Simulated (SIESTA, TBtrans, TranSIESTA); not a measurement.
# Green-function transport: 2 layers of 2H-MoS2 between Mg(111) leads, the lead typed as fcc

A study of how the conductance of 2 layers of 2H-MoS2 between Mg(111) leads, the lead typed as fcc changes with the level of theory. The current runs along the third cell vector; the first and last atoms are layers of the leads.

Method: PBE, numerical atomic orbitals (DZP), PseudoDojo norm-conserving files converted to PSML; other levels are named step by step, in the first sound run; inputs show where later runs differ, in SIESTA 5.4.2, TranSIESTA 5.4.2 and TBtrans 5.4.2.

Most raw output is cut from this account.

**1. Set-up**

The cell holds 19 atoms: 13 Mg, 4 S and 2 Mo. Cell: a = 3.196 Å, b = 3.196 Å, c = 46.155 Å, α = 90.0°, β = 90.0°, γ = 60.0°. Regions: left electrode layer, 3 atoms (3 Mg); scattering region, 13 atoms (7 Mg, 4 S and 2 Mo); right electrode layer, 3 atoms (3 Mg). The structure's axis is c.

Coordinates:

```xyz
19
Lattice="3.1961 0.0000 0.0000 1.5981 2.7679 0.0000 0.0000 0.0000 46.1555" Properties=species:S:1:pos:R:3 pbc="T T T"
Mg    0.0000    0.0000    1.3048
Mg    1.5981    0.9226    3.9144
Mg    3.1961    1.8453    6.5241
Mg    0.0000    0.0000    9.1337
Mg    1.5981    0.9226   11.7433
Mg    3.1961    1.8453   14.3529
S     0.0000    0.0000   17.1529
Mo    1.5981    0.9226   18.7129
S     0.0000    0.0000   20.2729
S     1.5981    0.9226   23.2729
Mo    0.0000    0.0000   24.8329
S     1.5981    0.9226   26.3929
Mg    3.1961    1.8453   29.1929
Mg    0.0000    0.0000   31.8026
Mg    1.5981    0.9226   34.4122
Mg    3.1961    1.8453   37.0218
Mg    0.0000    0.0000   39.6314
Mg    1.5981    0.9226   42.2410
Mg    3.1961    1.8453   44.8507
```

**2. The electrode**

First the electrode alone: a periodic run of one principal layer, saved for the self-energies. Its Fermi level is the reference for all that follows.

Input file ELEC.fdf:

```
SystemLabel ELEC
NumberOfAtoms 3
NumberOfSpecies 3
%block ChemicalSpeciesLabel
  1 12 Mg
  2 16 S
  3 42 Mo
%endblock ChemicalSpeciesLabel
LatticeConstant 1.0 Ang
%block LatticeVectors
  3.196123 0.000000 0.000000
  1.598061 2.767923 0.000000
  0.000000 0.000000 7.828870
%endblock LatticeVectors
AtomicCoordinatesFormat Ang
%block AtomicCoordinatesAndAtomicSpecies
  0.000000 0.000000 1.304812 1
  1.598061 0.922641 3.914435 1
  3.196123 1.845282 6.524058 1
%endblock AtomicCoordinatesAndAtomicSpecies
XC.Functional GGA
XC.Authors PBE
PAO.BasisSize DZP
PAO.EnergyShift 0.01 Ry
PAO.SplitNorm 0.15
Mesh.Cutoff 300 Ry
ElectronicTemperature 300 K
Spin non-polarized
MaxSCFIterations 200
SCF.MustConverge true
SCF.DM.Tolerance 0.0001
SCF.H.Tolerance 0.001 eV
SCF.Mixer.Method Pulay
SCF.Mixer.Weight 0.05
SCF.Mixer.History 10
WriteMullikenPop 1
%block kgrid.MonkhorstPack
  8 0 0 0.0
  0 8 0 0.0
  0 0 12 0.0
%endblock kgrid.MonkhorstPack
Diag.ParallelOverK true
TS.HS.Save true
TS.DE.Save true
```

The run is started by

```console
$ OMP_NUM_THREADS=1 mpirun -n 4 siesta ELEC.fdf > dzp.lead.out
```

Run time: 3.4 s. Hardware: 4 MPI ranks of Arm Neoverse V1, shared host; peak memory 0.65 GiB.

This step gave:

```yaml
free_energy: -4846.1105 eV
fermi_energy: -3.034 eV
orbitals: 27
largest_coupling_past_the_next_principal_layer: 0 eV
```

SIESTA lists orbital radii in bohr. The longest on the lead's atoms, 7.12 bohr, is 3.77 Å, so two such orbitals overlap up to 7.54 Å; the nearest atoms of layers two apart are 10.60 Å apart. The projectors of the pseudopotentials let the Hamiltonian reach a little farther than the overlap.

The open system couples each principal layer to its neighbours alone. The stored Hamiltonian has no element past the next layer.

**3. The junction at zero bias, case PBE, DZP**

This step: PBE, numerical atomic orbitals (DZP), PseudoDojo norm-conserving files converted to PSML; open system by non-equilibrium Green functions (TranSIESTA 5.4.2).

The scattering region is made self-consistent with the leads attached; the density comes from a contour in the complex plane, and the charge is free to flow in or out.

Input file DEV.fdf:

```
SystemLabel DEV
NumberOfAtoms 19
NumberOfSpecies 3
%block ChemicalSpeciesLabel
  1 12 Mg
  2 16 S
  3 42 Mo
%endblock ChemicalSpeciesLabel
LatticeConstant 1.0 Ang
%block LatticeVectors
  3.196123 0.000000 0.000000
  1.598061 2.767923 0.000000
  0.000000 0.000000 46.155479
%endblock LatticeVectors
AtomicCoordinatesFormat Ang
%block AtomicCoordinatesAndAtomicSpecies
  0.000000 0.000000 1.304812 1
  1.598061 0.922641 3.914435 1
  3.196123 1.845282 6.524058 1
  0.000000 0.000000 9.133681 1
  1.598061 0.922641 11.743304 1
  3.196123 1.845282 14.352928 1
  0.000000 0.000000 17.152928 2
  1.598061 0.922641 18.712928 3
  0.000000 0.000000 20.272928 2
  1.598061 0.922641 23.272928 2
  0.000000 0.000000 24.832928 3
  1.598061 0.922641 26.392928 2
  3.196123 1.845282 29.192928 1
  0.000000 0.000000 31.802551 1
  1.598061 0.922641 34.412174 1
  3.196123 1.845282 37.021797 1
  0.000000 0.000000 39.631421 1
  1.598061 0.922641 42.241044 1
  3.196123 1.845282 44.850667 1
%endblock AtomicCoordinatesAndAtomicSpecies
XC.Functional GGA
XC.Authors PBE
PAO.BasisSize DZP
PAO.EnergyShift 0.01 Ry
PAO.SplitNorm 0.15
Mesh.Cutoff 300 Ry
ElectronicTemperature 300 K
Spin non-polarized
MaxSCFIterations 200
SCF.MustConverge true
SCF.DM.Tolerance 0.002
SCF.H.Tolerance 0.03 eV
TS.SCF.DM.Tolerance 0.0001
TS.SCF.H.Tolerance 2.205e-04 Ry
SCF.Mixer.Method Pulay
SCF.Mixer.Weight 0.05
SCF.Mixer.History 10
WriteMullikenPop 1
%block kgrid.MonkhorstPack
  8 0 0 0.0
  0 8 0 0.0
  0 0 2 0.0
%endblock kgrid.MonkhorstPack
%block TS.Elecs
  Left
  Right
%endblock TS.Elecs
%block TS.Elec.Left
  HS ELEC.TSHS
  DM-init bulk
  chemical-potential Left
  semi-inf-direction -A3
  electrode-position 1
  bulk true
  Eta 0.0001 eV
  Out-of-core true
  tbt.Out-of-core false
%endblock TS.Elec.Left
%block TS.Elec.Right
  HS ELEC.TSHS
  DM-init bulk
  chemical-potential Right
  semi-inf-direction +A3
  electrode-position end -1
  bulk true
  Eta 0.0001 eV
  Out-of-core true
  tbt.Out-of-core false
%endblock TS.Elec.Right
%block TS.ChemPots
  Left
  Right
%endblock TS.ChemPots
%block TS.ChemPot.Left
  mu V/2
  contour.eq
    begin
      C-Left
      T-Left
    end
%endblock TS.ChemPot.Left
%block TS.Contour.C-Left
  part circle
  from -100.0 eV + V/2 to -10 kT + V/2
  points 40
  method g-legendre
%endblock TS.Contour.C-Left
%block TS.Contour.T-Left
  part tail
  from prev to inf
  points 10
  method g-fermi
%endblock TS.Contour.T-Left
%block TS.ChemPot.Right
  mu -V/2
  contour.eq
    begin
      C-Right
      T-Right
    end
%endblock TS.ChemPot.Right
%block TS.Contour.C-Right
  part circle
  from -100.0 eV - V/2 to -10 kT - V/2
  points 40
  method g-legendre
%endblock TS.Contour.C-Right
%block TS.Contour.T-Right
  part tail
  from prev to inf
  points 10
  method g-fermi
%endblock TS.Contour.T-Right
TS.Elecs.Neglect.Principal true
TS.Contours.Eq.Pole 2.5 eV
%block TS.Contours.nEq
  neq
%endblock TS.Contours.nEq
%block TS.Contour.nEq.neq
  part line
  from -|V|/2 - 5 kT to |V|/2 + 5 kT
  delta 0.02 eV
  method mid-rule
%endblock TS.Contour.nEq.neq
Diag.ParallelOverK true
SaveElectrostaticPotential true
DM.UseSaveDM true
SolutionMethod transiesta
TS.Voltage 0 eV
TS.SCF.dQ.Converge false
TS.Contours.nEq.Eta 0.005 eV
```

The run is started by

```console
$ OMP_NUM_THREADS=1 mpirun -n 4 siesta DEV.fdf > dzp.scf0.out
```

It took 61 s on 4 MPI ranks; peak memory 0.88 GiB.

This step gave:

```
orbitals                         : 207
excess charge of the open region : 3.28e-4 e
```

The open region is not held to a fixed charge; it ends 3.3e-4 electron over neutrality, which is small.

**4. T(E) at 0 V, case PBE, DZP**

This step: PBE, numerical atomic orbitals (DZP), PseudoDojo norm-conserving files converted to PSML; open system by non-equilibrium Green functions (TBtrans 5.4.2).

With the Hamiltonian fixed, the transmission follows on an energy grid along the real axis; no further self-consistency is needed.

Input file TBT.fdf:

```
TS.Voltage 0 eV
%block TBT.k
  16 0 0 0.0
  0 16 0 0.0
  0 0 1 0.0
%endblock TBT.k
%block TBT.Contour.line
  from -1.02 eV to 1.02 eV
  delta 0.04 eV
  method mid-rule
%endblock TBT.Contour.line
TBT.T.Bulk true
TBT.DOS.Gf true
TBT.T.Eig 0
TBT.Elecs.Eta 0.0001 eV
%include DEV.fdf
```

The run is started by

```console
$ OMP_NUM_THREADS=1 mpirun -n 4 tbtrans TBT.fdf > dzp.tbt0.out
```

Wall time 10 s (4 MPI ranks); peak memory 0.16 GiB.

This step gave:

```
transmission at the Fermi level : 0.02249
open channels of the lead       : 1.116
conductance                     : 0.02416 G₀
conductance per area            : 2.12e13 S/m²
thermopower                     : -57.87 μV/K
```

One spin. Transmission against energy, zero at the Fermi level:

```tsv
energy (eV)	transmission
-1.000	0.0160
-0.960	0.00795
-0.880	0.00261
-0.840	0.00186
-0.800	0.00154
-0.720	0.00142
-0.680	0.00151
-0.640	0.00163
-0.560	0.00200
-0.520	0.00224
-0.440	0.00284
-0.400	0.00326
-0.360	0.00374
-0.280	0.00440
-0.240	0.00523
-0.200	0.00648
-0.120	0.00937
-0.080	0.0123
-0.040	0.0165
0.000	0.0225
0.040	0.0310
0.080	0.0424
0.120	0.0583
0.200	0.0915
0.240	0.121
0.280	0.142
0.360	0.227
0.400	0.234
0.440	0.266
0.520	0.386
0.560	0.426
0.640	0.454
0.680	0.377
0.720	0.332
0.800	0.270
0.840	0.304
0.880	0.436
0.960	0.471
1.000	0.437
```

At the mean Fermi level; k in fractions of b1, b2. Transmission by k, the first 40 of 130 rows:

```tsv
k1	k2	weight	t
-0.4375	-2.68e-17	0.007812	4.91e-5
-0.375	-2.27e-17	0.007812	0.001503
-0.3125	-3.64e-17	0.007812	0.01733
-0.25	-9.27e-18	0.007812	0.005812
-0.1875	-1.14e-17	0.007812	0.01086
-0.125	-4.63e-18	0.007812	6.59e-4
-0.0625	-2.32e-18	0.007812	6.50e-6
0	0	0.003906	3.27e-7
0.5	1.85e-17	0.003906	6.42e-6
-0.4375	0.0625	0.007812	4.64e-6
-0.375	0.0625	0.007812	8.14e-4
-0.3125	0.0625	0.007812	0.01526
-0.25	0.0625	0.007812	1.71e-5
-0.1875	0.0625	0.007812	0.01862
-0.125	0.0625	0.007812	0.005899
-0.0625	0.0625	0.007812	1.50e-4
0	0.0625	0.007812	6.50e-6
0.0625	0.0625	0.007812	6.50e-6
0.125	0.0625	0.007812	1.50e-4
0.1875	0.0625	0.007812	0.0059
0.25	0.0625	0.007812	0.01863
0.3125	0.0625	0.007812	1.71e-5
0.375	0.0625	0.007812	0.01527
0.4375	0.0625	0.007812	8.15e-4
0.5	0.0625	0.007812	4.64e-6
-0.4375	0.125	0.007812	1.27e-5
-0.375	0.125	0.007812	5.10e-4
-0.3125	0.125	0.007812	0.01626
-0.25	0.125	0.007812	0.1493
-0.1875	0.125	0.007812	2.58e-8
-0.125	0.125	0.007812	0.02141
-0.0625	0.125	0.007812	0.005899
0	0.125	0.007812	6.59e-4
0.0625	0.125	0.007812	1.50e-4
0.125	0.125	0.007812	6.59e-4
0.1875	0.125	0.007812	0.005901
0.25	0.125	0.007812	0.02142
0.3125	0.125	0.007812	2.58e-8
0.375	0.125	0.007812	0.1494
0.4375	0.125	0.007812	0.01627
```

Mulliken DOS an atom, one spin over height of the atomic layer and energy from the Fermi level.

Ten even steps from '_' (0.01 states/eV) to '@' (1.70 states/eV), each cell a mean:
```
......::@@....@@::........
......::@@::::@@::........
........==....==..........
........%%....%%..........
........**....**..........
......__==____==__........
......__--____--__........
......__::____::__........
......__::____::__........
......__..____..__........
......____________........
......____________........
__....____________........
__....____________........
......____________........
......____________........
......____________........
......____________......__
......____________......__
......____________......__
......____________........
......____________........
```
Columns: height of the atomic layer (Å) from 9.13 to 37.0 (not evenly spaced); rows upwards: energy from the Fermi level (eV) from -1 to 1.

One spin. Table of open channels of the lead by energy, zero at the Fermi level:

```tsv
energy (eV)	open channels of the lead
-1.000	1.01
-0.920	1.03
-0.800	1.03
-0.720	1.03
-0.600	1.06
-0.520	1.08
-0.440	1.11
-0.320	1.15
-0.240	1.15
-0.160	1.14
-0.040	1.07
0.000	1.12
0.040	1.12
0.160	1.07
0.240	1.14
0.320	1.14
0.440	1.000
0.520	1.05
0.600	1.07
0.720	1.02
0.800	1.09
0.920	1.14
1.000	1.05
```

One spin; device region. Density of states, device against energy, zero at the Fermi level; read off at these points:

energy (eV), density of states, device (states/eV) and a bar from the least value:
```
   -1.000       2.54 #####
   -0.920       1.59 #
   -0.880       1.54 
   -0.800       1.47 
   -0.720       1.45 
   -0.640       1.47 
   -0.600       1.47 
   -0.520       1.52 
   -0.440       1.53 
   -0.360       1.51 
   -0.320       1.51 
   -0.240       1.48 
   -0.160       1.50 
   -0.120       1.47 
   -0.040       1.66 #
    0.000       1.80 ##
    0.040       1.94 ##
    0.120       2.21 ###
    0.160       2.53 #####
    0.240       2.65 #####
    0.320       2.90 ######
    0.360       3.06 #######
    0.440       3.10 #######
    0.520       3.72 ##########
    0.600       3.95 ###########
    0.640       4.96 ###############
    0.680       7.00 ########################
    0.720       3.97 ###########
    0.800       4.01 ###########
    0.880       8.31 ##############################
    0.920       5.97 ####################
    0.960       6.60 #######################
    1.000       5.74 ###################
```

The conductance is 0.0242 G0. The thermopower is negative, since T(E) rises through the Fermi level. By hand: With G0 = 2e²/h = 77.48 µS, G = 0.0242 × 77.48 µS = 1.87 µS, a resistance of 534 kΩ a cell. Mott's formula S = −(π²k²T/3e) d ln T/dE has the factor 7.33 µV/K × eV at 300 K; T(−0.05 eV) = 0.01542 and T(+0.05 eV) = 0.03381 give a slope of 7.85 per eV and S ≈ -57.5 µV/K, against -57.9 from the full integral. Per area that is a resistance of 0.0473 Ω µm². The largest transmission lies at k = (0.38, 0.19), 0.33.

**5. Self-consistent junction, 0 V, case basis TZP**

This step: PBE, numerical atomic orbitals (TZP), PseudoDojo norm-conserving files converted to PSML; open system by non-equilibrium Green functions (TranSIESTA 5.4.2).

Changed here: basis TZP. A smaller basis is cheaper as a rule and a larger one more complete; the conductance shows what that is worth. The electrode was run again at this level first.

Changes to DEV.fdf since step 3:

```diff
@@ -38,3 +38,3 @@
 XC.Authors PBE
-PAO.BasisSize DZP
+PAO.BasisSize TZP
 PAO.EnergyShift 0.01 Ry
```

The run is started by

```console
$ OMP_NUM_THREADS=1 mpirun -n 4 siesta DEV.fdf > tzp.scf0.out
```

It took 94 s on 4 MPI ranks; peak memory 0.96 GiB.

The open region is not held to a fixed charge; it ends 3.0e-4 electron under neutrality, which is small.

**6. Transmission at zero bias, case basis TZP**

This step: PBE, numerical atomic orbitals (TZP), PseudoDojo norm-conserving files converted to PSML; open system by non-equilibrium Green functions (TBtrans 5.4.2).

TBT.fdf is that of step 4.

The run is started by

```console
$ OMP_NUM_THREADS=1 mpirun -n 4 tbtrans TBT.fdf > tzp.tbt0.out
```

Wall time 15 s (4 MPI ranks); peak memory 0.17 GiB.

One spin. Transmission against energy, zero at the Fermi level:

```tsv
energy (eV)	transmission
-1.000	0.0130
-0.960	0.00718
-0.880	0.00243
-0.840	0.00188
-0.800	0.00148
-0.720	0.00141
-0.680	0.00143
-0.640	0.00155
-0.560	0.00191
-0.520	0.00213
-0.440	0.00268
-0.400	0.00309
-0.360	0.00360
-0.280	0.00469
-0.240	0.00492
-0.200	0.00680
-0.120	0.00894
-0.080	0.0111
-0.040	0.0148
0.000	0.0200
0.040	0.0274
0.080	0.0375
0.120	0.0508
0.200	0.0842
0.240	0.107
0.280	0.150
0.360	0.210
0.400	0.243
0.440	0.261
0.520	0.375
0.560	0.420
0.640	0.445
0.680	0.419
0.720	0.348
0.800	0.289
0.840	0.324
0.880	0.383
0.960	0.445
1.000	0.449
```

The conductance is 0.0216 G0, 11 % under that of the case PBE, DZP. The thermopower is negative, since T(E) rises through the Fermi level. Per area that is a resistance of 0.0529 Ω µm².

**7. The junction at zero bias, case basis TZP, energy shift 0.002 Ry**

This step: PBE, numerical atomic orbitals (TZP), PseudoDojo norm-conserving files converted to PSML; open system by non-equilibrium Green functions (TranSIESTA 5.4.2).

Changed here: basis TZP, energy shift 0.002 Ry. A smaller basis is cheaper as a rule and a larger one more complete; the conductance shows what that is worth. The electrode was run again at this level first.

Changes to DEV.fdf since step 5:

```diff
@@ -39,3 +39,3 @@
 PAO.BasisSize TZP
-PAO.EnergyShift 0.01 Ry
+PAO.EnergyShift 0.002 Ry
 PAO.SplitNorm 0.15
```

The run is started by

```console
$ OMP_NUM_THREADS=1 mpirun -n 4 siesta DEV.fdf > long.scf0.out
```

Run time: 2.8 min. Hardware: 4 MPI ranks; peak memory 1.1 GiB.

The open region is not held to a fixed charge; it ends 0.0035 electron under neutrality, which is small.

**8. Transmission at zero bias, case basis TZP, energy shift 0.002 Ry**

This step: PBE, numerical atomic orbitals (TZP), PseudoDojo norm-conserving files converted to PSML; open system by non-equilibrium Green functions (TBtrans 5.4.2).

TBT.fdf is that of step 6.

The run is started by

```console
$ OMP_NUM_THREADS=1 mpirun -n 4 tbtrans TBT.fdf > long.tbt0.out
```

Wall time 16 s (4 MPI ranks); peak memory 0.18 GiB.

One spin. Table of transmission by energy, zero at the Fermi level:

```tsv
energy (eV)	transmission
-1.000	0.00851
-0.920	0.00265
-0.800	0.00140
-0.720	0.00138
-0.600	0.00179
-0.520	0.00223
-0.440	0.00286
-0.320	0.00478
-0.240	0.00554
-0.160	0.00855
-0.040	0.0172
0.000	0.0233
0.040	0.0317
0.160	0.0865
0.240	0.117
0.320	0.183
0.440	0.288
0.520	0.395
0.600	0.440
0.640	0.453
0.720	0.348
0.800	0.318
0.880	0.375
0.920	0.333
1.000	0.439
```

The conductance is 0.0250 G0, 3.3 % over that of the case PBE, DZP. The thermopower is negative, since T(E) rises through the Fermi level. Per area that is a resistance of 0.0458 Ω µm².

**9. Self-consistent junction, 0 V, case basis SZP**

This step: PBE, numerical atomic orbitals (SZP), PseudoDojo norm-conserving files converted to PSML; open system by non-equilibrium Green functions (TranSIESTA 5.4.2).

Changed here: basis SZP. A smaller basis is cheaper as a rule and a larger one more complete; the conductance shows what that is worth. The electrode was run again at this level first.

Changes to DEV.fdf since step 7:

```diff
@@ -38,4 +38,4 @@
 XC.Authors PBE
-PAO.BasisSize TZP
-PAO.EnergyShift 0.002 Ry
+PAO.BasisSize SZP
+PAO.EnergyShift 0.01 Ry
 PAO.SplitNorm 0.15
```

The run is started by

```console
$ OMP_NUM_THREADS=1 mpirun -n 4 siesta DEV.fdf > szp.scf0.out
```

Wall time 38 s (4 MPI ranks); peak memory 0.83 GiB.

The open region is not held to a fixed charge; it ends 1.5e-4 electron over neutrality, which is small.

**10. T(E) at 0 V, case basis SZP**

This step: PBE, numerical atomic orbitals (SZP), PseudoDojo norm-conserving files converted to PSML; open system by non-equilibrium Green functions (TBtrans 5.4.2).

TBT.fdf is that of step 8.

The run is started by

```console
$ OMP_NUM_THREADS=1 mpirun -n 4 tbtrans TBT.fdf > szp.tbt0.out
```

Run time: 7.1 s. Hardware: 4 MPI ranks; peak memory 0.19 GiB.

One spin. Table of transmission by energy, zero at the Fermi level:

energy (eV), transmission and a bar:
```
   -1.000      0.027 #
   -0.920      0.010 
   -0.880      0.006 
   -0.800      0.003 
   -0.720      0.001 
   -0.640      0.002 
   -0.600      0.002 
   -0.520      0.002 
   -0.440      0.003 
   -0.360      0.003 
   -0.320      0.003 
   -0.240      0.005 
   -0.160      0.007 
   -0.120      0.009 
   -0.040      0.015 #
    0.000      0.021 #
    0.040      0.030 ##
    0.120      0.055 ###
    0.160      0.071 ####
    0.240      0.112 ######
    0.320      0.181 ##########
    0.360      0.175 ##########
    0.440      0.271 ###############
    0.520      0.386 #####################
    0.560      0.409 #######################
    0.600      0.376 #####################
    0.640      0.314 #################
    0.720      0.232 #############
    0.800      0.213 ############
    0.880      0.458 #########################
    0.920      0.540 ##############################
    1.000      0.464 ##########################
```

The conductance is 0.0232 G0, 4.0 % under that of the case PBE, DZP. The thermopower is negative, since T(E) rises through the Fermi level. Per area that is a resistance of 0.0492 Ω µm².

**11. Self-consistent junction, 0 V, case periodic cell**

This step: PBE, numerical atomic orbitals (DZP), PseudoDojo norm-conserving files converted to PSML; periodic run of the junction (SIESTA 5.4.2).

Changed here: periodic cell. A periodic run needs no contour and no self-energies in its cycle; at zero bias it agrees with the open one where the leads screen well.

Changes to DEV.fdf since step 9:

```diff
@@ -38,3 +38,3 @@
 XC.Authors PBE
-PAO.BasisSize SZP
+PAO.BasisSize DZP
 PAO.EnergyShift 0.01 Ry
@@ -46,6 +46,4 @@
 SCF.MustConverge true
-SCF.DM.Tolerance 0.002
-SCF.H.Tolerance 0.03 eV
-TS.SCF.DM.Tolerance 0.0001
-TS.SCF.H.Tolerance 2.205e-04 Ry
+SCF.DM.Tolerance 0.0001
+SCF.H.Tolerance 0.001 eV
 SCF.Mixer.Method Pulay
@@ -143,5 +141,3 @@
 DM.UseSaveDM true
-SolutionMethod transiesta
-TS.Voltage 0 eV
-TS.SCF.dQ.Converge false
-TS.Contours.nEq.Eta 0.005 eV
+SolutionMethod diagon
+TS.HS.Save true
```

The run is started by

```console
$ OMP_NUM_THREADS=1 mpirun -n 4 siesta DEV.fdf > periodic.scf0.out
```

Wall time 44 s (4 MPI ranks); peak memory 0.88 GiB.

Counted from each run's Fermi level, the end layer's on-site energies lie 0.018 eV from those of the bulk electrode, a small step on average.

[end of part 1 of 2]

[Logs are printed without paths, hosts, clocks, repeated set-up lines and the standing remarks that a program may print on its own settings, such as how far it seeks lower states.]

[Hosts, paths, dates, database ids (printed as entryN), source tags and the programs' standing remarks are cut or masked in the printed files.]
